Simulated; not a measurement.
# SiC/ZrN: a contact from a semiconductor to a metal, part 4 of 5

Wanted: barrier heights, local density of states and T(E) for SiC/ZrN. The semiconductor is SiC zinc blende(111), undoped, with its far face capped by hydrogen, and the metal is ZrN rock salt(111), in direct contact. After relaxation the nearest pair at the metal is Zr–Si at 3.08 Å, at a slant. The common net has a side of 3.097 Å, which strains the semiconductor by +0.0 % and the metal by -4.8 %, against typed lattice constants near PBE's. The first steps treat the bulk crystals alone.

PBE DFT, plane waves, PAW files (the session's first sound run).

So far. Step 4 (Relaxation): The largest force component on a free atom ends at 0.0099 eV/Å. At one or more of this run's solves the program warned of density in the dipole ramp over its bound, where dipole, forces and levels can be off. Step 5 (The contact's transmission, atomic planes in the …): The semiconductor's channels close between -1.00 and +0.45 eV.

### Step 6. The contact's transmission, atomic planes in the barrier 10, gap between the electrodes 15.21 Å

Level of this step: PBE DFT, plane waves, PAW files; ballistic transmission by layer matching between semi-infinite leads.

System of this step: SiC/ZrN. The cell holds 38 atoms: 12 C, 12 Si, 7 Zr, 6 N and 1 H. Its edges and angles: a = 3.097 Å, b = 3.097 Å, c = 62.625 Å, α = 90.0°, β = 90.0°, γ = 120.0°. Regions: left electrode, 14 atoms (7 C and 7 Si); barrier, 10 atoms (5 C and 5 Si); right electrode, 13 atoms (7 Zr and 6 N). Vacuum lies along c.

More semiconductor under the metal, by copies of a relaxed pair of planes.

input.yaml reads:

```yaml
crystal:
  lattice:
    - [3.097, 0.0, 0.0]
    - [-1.5485, 2.6820806755, 0.0]
    - [0.0, 0.0, 62.6250975125]
  atoms:
    - { symbol: C, position: [0.66666667, 0.33333333, 0.129341116] }
    - { symbol: Si, position: [0.0, 0.0, 0.1394346625] }
    - { symbol: C, position: [0.0, 0.0, 0.169719056] }
    - { symbol: Si, position: [0.33333333, 0.66666667, 0.1798126025] }
    - { symbol: C, position: [0.33333333, 0.66666667, 0.210096996] }
    - { symbol: Si, position: [0.66666667, 0.33333333, 0.2201905425] }
    - { symbol: C, position: [0.66666667, 0.33333333, 0.250474936] }
    - { symbol: Si, position: [0.0, 0.0, 0.2605684825] }
    - { symbol: C, position: [0.0, 0.0, 0.290852876] }
    - { symbol: Si, position: [0.33333333, 0.66666667, 0.3009464226] }
    - { symbol: C, position: [0.33333333, 0.66666667, 0.331230816] }
    - { symbol: Si, position: [0.66666667, 0.33333333, 0.3413243626] }
    - { symbol: C, position: [0.66666667, 0.33333333, 0.3715992598] }
    - { symbol: Si, position: [0.0, 0.0, 0.3816912927] }
    - { symbol: C, position: [0.0, 0.0, 0.4119706486] }
    - { symbol: Si, position: [0.33333333, 0.66666667, 0.4220648751] }
    - { symbol: C, position: [0.33333333, 0.66666667, 0.4523607259] }
    - { symbol: Si, position: [0.66666667, 0.33333333, 0.4624316056] }
    - { symbol: C, position: [0.66666667, 0.33333333, 0.4927386971] }
    - { symbol: Si, position: [0.0, 0.0, 0.5028095768] }
    - { symbol: C, position: [0.0, 0.0, 0.5331166684] }
    - { symbol: Si, position: [0.33333333, 0.66666667, 0.5431875481] }
    - { symbol: C, position: [0.33333333, 0.66666667, 0.5734946396] }
    - { symbol: Si, position: [0.66666667, 0.33333333, 0.5845170217] }
    - { symbol: Zr, position: [0.0, 0.0, 0.6245996006] }
    - { symbol: "N", position: [0.33333333, 0.66666667, 0.646527883] }
    - { symbol: Zr, position: [0.66666667, 0.33333333, 0.668073874] }
    - { symbol: "N", position: [0.0, 0.0, 0.6900888593] }
    - { symbol: Zr, position: [0.33333333, 0.66666667, 0.7121038446] }
    - { symbol: "N", position: [0.66666667, 0.33333333, 0.7341188299] }
    - { symbol: Zr, position: [0.0, 0.0, 0.7561338152] }
    - { symbol: "N", position: [0.33333333, 0.66666667, 0.7781488005] }
    - { symbol: Zr, position: [0.66666667, 0.33333333, 0.8001637858] }
    - { symbol: "N", position: [0.0, 0.0, 0.8221787711] }
    - { symbol: Zr, position: [0.33333333, 0.66666667, 0.8441937564] }
    - { symbol: "N", position: [0.66666667, 0.33333333, 0.8662087416] }
    - { symbol: Zr, position: [0.0, 0.0, 0.8882237269] }
    - { symbol: H, position: [0.66666667, 0.33333333, 0.1117762731] }
kpoints:
  mp_grid: { grid: [12, 12, 1] }
scf:
  occupations: { method: fermi_dirac, width: 0.1 }
  max_iter: 150
hamiltonian:
  xc: pbe
efield:
  axis: 3
  dipole_correction: true
output:
  transmission:
    kmesh: [18, 18]
    e_range: [-2.5, 2.5]
    de: 0.05
    leads: [[5, 7], [30, 32]]
  dos: { projected: true, e_range: [-6, 5], de: 0.05 }
  write_potential: true
  write_density: true
  volumetric_format: npy
```

On the command line:

```
$ dft run input.yaml --threads 4 --pin off --max-ram 10240MiB --backend cpu --events-out ev --progress --plain --runs-dir out
```

Numbers of over 12 decimals in the logs are rounded to 6 here.

Output:

```text
[...]
Crystal: 38 atoms, lattice volume = 520.189 Å³
Basis set: ecut = 420 eV, 10133 PW (Γ)
Bands: 144, of which v1, the nominal top of the filled ones, is band 106 counted from 1 (105 counted from 0)
Symmetry: 6 space group operations
[...]
k-points: 19 of 144 (time reversal used)
[...]
SCF iter   1: F=—  HF=-42271.595914 eV  |F-HF|=—  |Δ(HF+E_count)|=         —  Δρ=9.40e-3  dr2=3.09e1  ethr=1.77e-3  p=-0.119 e·Å  D=-4.14e-2 V/Å  ΔV_dip=2.59 eV  dr2_dipole=1.94e0  V_vac-E_F(+/−)=5.25/2.79 eV  ⟨swp⟩=9.7  Hψ=15374  notcnv=0  defer=137
[...]
SCF iter  29: F=-42271.205787 eV  HF=-42271.205787 eV  |F-HF|=8.38e-8  |Δ(HF+E_count)|=   2.35e-7  Δρ=2.69e-6  dr2=9.25e-8  ethr=4.74e-11  p=-0.056 e·Å  D=-1.96e-2 V/Å  ΔV_dip=1.23 eV  dr2_dipole=4.85e-8  V_vac-E_F(+/−)=4.42/3.25 eV  ⟨swp⟩=21.4  Hψ=14415  notcnv=0
[...]
SCF 1 converged in 29 iterations: F = -42271.205787 eV  dr2 = 9.25e-8
[...]
transmission: 198 of 1961 steps passed
transmission: 395 of 1961 steps passed
[...]
transmission: 1961 of 1961 steps passed
[...]
SCF converged after 29 iterations
Free energy (F): -42271.205787 eV
[...]
Internal energy: -42270.999904 eV  (E = F + TS)
E sigma→0 (E₀):  -42271.102846 eV
Entropy (-TS):   -0.205883 eV (-5.418 meV/atom)
Fermi energy:    9.776753 eV
Dipole field:    D = -0.019421 V/Å  (p = -0.055831 e·Å, saw-weighted, corrected)
Work function:   Φ+ = 4.4148 eV (in doubt: plateau slope 3.7e-1 eV/Å)   Φ− = 3.2577 eV
[...]
--- Band table (eV; the first three rows and the last of 19) ---
  k-point 0: bands = [... 102 lower, 9.0682, 9.2774, 9.6383, 9.8258, 9.8258, 10.1733, 10.1733, 10.2466, ... 34 higher]
  k-point 1: bands = [... 102 lower, 9.0579, 9.2942, 9.4517, 9.7791, 10.0136, 10.0179, 10.2840, 10.3280, ... 34 higher]
  k-point 2: bands = [... 102 lower, 8.6614, 8.9765, 9.3772, 9.6598, 9.9530, 10.3325, 10.4947, 10.5594, ... 34 higher]
  k-point 18: bands = [... 102 lower, 9.6039, 9.7512, 10.7777, 10.7886, 10.8338, 10.9184, 10.9761, 11.0607, ... 34 higher]
--- Transmission ---
  basis      : 73 plane waves across, 53 finite elements along
  points     : 37, standing for a mesh of 18 x 18
[...]
channels       : 0.000000e0 a spin
[...]
slowest decay  : 0.1636 /Å at (0.5000, 0.0000)
[...]
channels       : 1.148148e0 a spin
[...]
slowest decay  : 0.0685 /Å at (0.2778, 0.2778)
  junction   : crystal 0 to crystal 1, 22.01 to 47.18 Å
    transmission   : 0.000000e0 a spin
[...]
```

Elapsed: 3.2 min, on 4 threads of Arm Neoverse V2, shared host; peak memory 2.8 GiB; 12 min of CPU time.

This step gave:

| Property | Result |
| --- | --- |
| free energy | -42271.2058 eV |
| Fermi energy | 9.777 eV |
| potential step in the lower lead | 6.8 meV |

One spin. Transmission, zone mean against energy, zero at the Fermi level:

| energy (eV) | transmission, zone mean |
| --- | --- |
| -2.50 | 0.0249 |
| -2.35 | 0.0392 |
| -2.25 | 0.0379 |
| -2.10 | 0.0723 |
| -2.00 | 0.107 |
| -1.95 | 0.102 |
| -1.80 | 0.0773 |
| -1.75 | 0.102 |
| -1.70 | 0.0900 |
| -1.55 | 0.100 |
| -1.50 | 0.105 |
| -1.40 | 0.0747 |
| -1.30 | 0.0626 |
| -1.15 | 0.00276 |
| -1.00 | 0.00221 |
| -0.90 | 0 |
| -0.75 | 0 |
| -0.60 | 0 |
| -0.45 | 0 |
| -0.35 | 0 |
| -0.20 | 0 |
| -0.05 | 0 |
| 0.00 | 0 |
| 0.05 | 0 |
| 0.20 | 0 |
| 0.35 | 0 |
| 0.45 | 2.8e-4 |
| 0.60 | 6.8e-4 |
| 0.75 | 0.00201 |
| 0.90 | 0.00304 |
| 1.00 | 0.00391 |
| 1.15 | 0.00608 |
| 1.30 | 0.00830 |
| 1.40 | 0.0107 |
| 1.55 | 0.0177 |
| 1.70 | 0.0197 |
| 1.80 | 0.0298 |
| 1.95 | 0.0387 |
| 2.10 | 0.0750 |
| 2.25 | 0.122 |
| 2.35 | 0.146 |
| 2.50 | 0.189 |

One spin. Table of open channels, zone mean by energy, zero at the Fermi level:

| energy (eV) | lower lead | upper lead |
| --- | --- | --- |
| -2.400 | 1.41 | 0.231 |
| -2.200 | 1.32 | 0.287 |
| -2.000 | 1.05 | 0.417 |
| -1.800 | 0.75 | 0.417 |
| -1.600 | 0.583 | 0.565 |
| -1.400 | 0.435 | 0.620 |
| -1.200 | 0.213 | 0.698 |
| -1.000 | 0.0648 | 0.772 |
| -0.800 | 0 | 0.957 |
| -0.600 | 0 | 0.994 |
| -0.400 | 0 | 1.01 |
| -0.200 | 0 | 1.09 |
| 0.000 | 0 | 1.15 |
| 0.200 | 0 | 1.35 |
| 0.400 | 0 | 1.48 |
| 0.600 | 0.0278 | 1.52 |
| 0.800 | 0.0648 | 1.57 |
| 1.000 | 0.120 | 1.59 |
| 1.200 | 0.176 | 1.5 |
| 1.400 | 0.213 | 1.65 |
| 1.600 | 0.306 | 1.69 |
| 1.800 | 0.343 | 1.69 |
| 2.000 | 0.398 | 1.77 |
| 2.200 | 0.528 | 1.92 |
| 2.400 | 0.602 | 1.87 |

Projected DOS an atom over height of the atomic layer and energy from the Fermi level. Layers: H C Si C Si C Si C Si C Si C Si C Si C Si C Si C Si C Si C Si Zr N Zr N Zr N Zr N Zr N Zr N Zr; projections on atoms miss part of the total, and the computed bands can run out at the top of the range; a column is the mean of 3 neighbouring layers, the last of those left over.

Ten even steps from '_' (0.00 states/eV) to '@' (1.66 states/eV), each cell a mean:
```
....::..::......==++--++==
....::..::......--**==**::
....::..::..::..==**--****
..____________..--++::++++
________________--==--++==
________________::==::==++
________________::==::----
________________..--..----
________________::::..::::
________________::::..::++
________________........++
________________::......--
______..__..__..::..__..::
..::..::..::..::::____....
..--::--::--::::::________
::--::--::--::--..________
::--::--::--::--..__..____
..--------------::::::::::
..--::--::--::------++--==
..::::::::::::::++##@@####
::::::::..::..::++++##****
::....::..::::::----==--==
```
Columns: height of the atomic layer (Å) from 7.94 to 54.9 (not evenly spaced); rows upwards: energy from the Fermi level (eV) from -6 to 5.

The semiconductor's channels close between -1.00 and +0.45 eV. In the worse lead the potential repeats within 41 meV, which the program flags as too much for a lead, so the metal lead, which has this step, is on the short side. At one or more of this run's solves the program warned of density in the dipole ramp over its bound, where dipole, forces and levels can be off.

(Part 4 of 5 ends here.)

[Logs are printed without paths, hosts, clocks, repeated set-up lines and the standing remarks that a program may print on its own settings, such as how far it seeks lower states.]

[Hosts, paths, dates, database ids (printed as entryN), source tags and the programs' standing remarks are cut or masked in the printed files.]
